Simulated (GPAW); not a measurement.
Two runs on PtSe2 (1T monolayer).

The cell holds 3 atoms: 1 Pt and 2 Se. Cell: a = 3.669 Å, b = 3.669 Å, c = 14.100 Å, α = 90.0°, β = 90.0°, γ = 120.0°. Vacuum lies along c.

```xyz
3
Lattice="3.6686 0.0000 0.0000 -1.8343 3.1771 0.0000 0.0000 0.0000 14.1000" Properties=species:S:1:pos:R:3
Pt    0.0000    0.0000    7.0500
Se    0.0000    2.1181    8.3416
Se    1.8343    1.0590    5.7584
```

The structure was relaxed with LDA. The runs that relaxed it are not among those shown. Spin-orbit coupling is left out unless a run names it.

The first (GPAW, one-shot HSE06 on LDA, PAW, 9×9×1 mesh, static) moved the gap on the mesh from 1.35 eV to 1.90 eV.

What gap does the second give (GPAW, one-shot Hartree-Fock on LDA, PAW, 9×9×1 mesh, static)?

5.81 eV, that is +3.92 eV from the first. Without screening, exchange opens the gap far too much.

Measured cost of this study's runs, whether or not they are used above (GPAW, PtSe2, 3 atoms, k-mesh 9×9×1, cutoff 450 eV), all on 16 MPI ranks of Arm Neoverse V2, shared host:

| run | level | wall time |
| --- | --- | --- |
| SCF | LDA | 4.8 s |
| hybrid levels | HSE06 on LDA | 3.1 s |
| hybrid levels | Hartree-Fock on LDA | 3.5 s |

Each time is that of one step. Some steps read the files of earlier runs, which need not all be listed here.

[Paths, hosts, dates, memory and timing lines, banners, echoed tables and standing remarks are left out of the program output.]

[Logs are printed without paths, hosts, clocks, repeated set-up lines and the standing remarks that a program may print on its own settings, such as how far it seeks lower states.]

[Runs of the session that timed out or met a known fault of the program may be left out.]

[Hosts, paths, dates, database ids (printed as entryN), source tags and the programs' standing remarks are cut or masked in the printed files.]
